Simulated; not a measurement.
# Calculated records

```
Lattice dynamics of BiN (built on the sites of a database entry of SbAs)
1.0
     1.83191    1.05765    2.99152
    -1.83191    1.05765    2.99152
     0.00000   -2.11530    2.99152
Bi N
1 1
Direct
  0.50000 0.50000 0.50000
  0.00000 0.00000 0.00000
# method: DFT RPBE, scalar-relativistic, plane waves, PAW
# program: unnamed code
# settings of one run: cutoff 420 eV, 12×12×12 k-mesh, 4×4×4 q-mesh, Gaussian occupations, smearing width 0.02 eV
# cost: 2 runs, 14 min in all on 4 threads of Arm Neoverse V1, shared host (the runs of this entry)
# notes: The structure was built from a prototype and need not be the compound’s stable phase. The program’s warnings: eigensolver not converged, image ties in doubt and near symmetry operations not taken. The relaxed cell left the space group of the starting entry, even within 0.1 Å, so it may not be the phase that the entry, or a measurement on it, describes. Where the field response was not run the interpolation lacks the dipole term, so the LO-TO splitting is missing from branches, density of states and sums. Spin-orbit coupling is left out, which can matter for the heavy elements here. A phonon run warned that its eigensolver left some bands unconverged in a pass. [rest of the remark cut]
# space group (within 0.01 Å): Fm-3m
# volume per atom: 17.4 Å³
# gap on the k-mesh: 0.160 eV
# highest optical mode at the zone centre (no LO-TO term): -229 cm⁻¹
# lowest optical zone-centre mode: -229 cm⁻¹
# lowest mode on the q mesh (acoustic modes at Γ apart): -229 cm⁻¹
# highest frequency on the path or at a solved wavevector: 392 cm⁻¹
# imaginary modes on the 4×4×4 q mesh: yes
```

[Logs are printed without paths, hosts, clocks, repeated set-up lines and the standing remarks that a program may print on its own settings, such as how far it seeks lower states.]

[Hosts, paths, dates, database ids (printed as entryN), source tags and the programs' standing remarks are cut or masked in the printed files.]
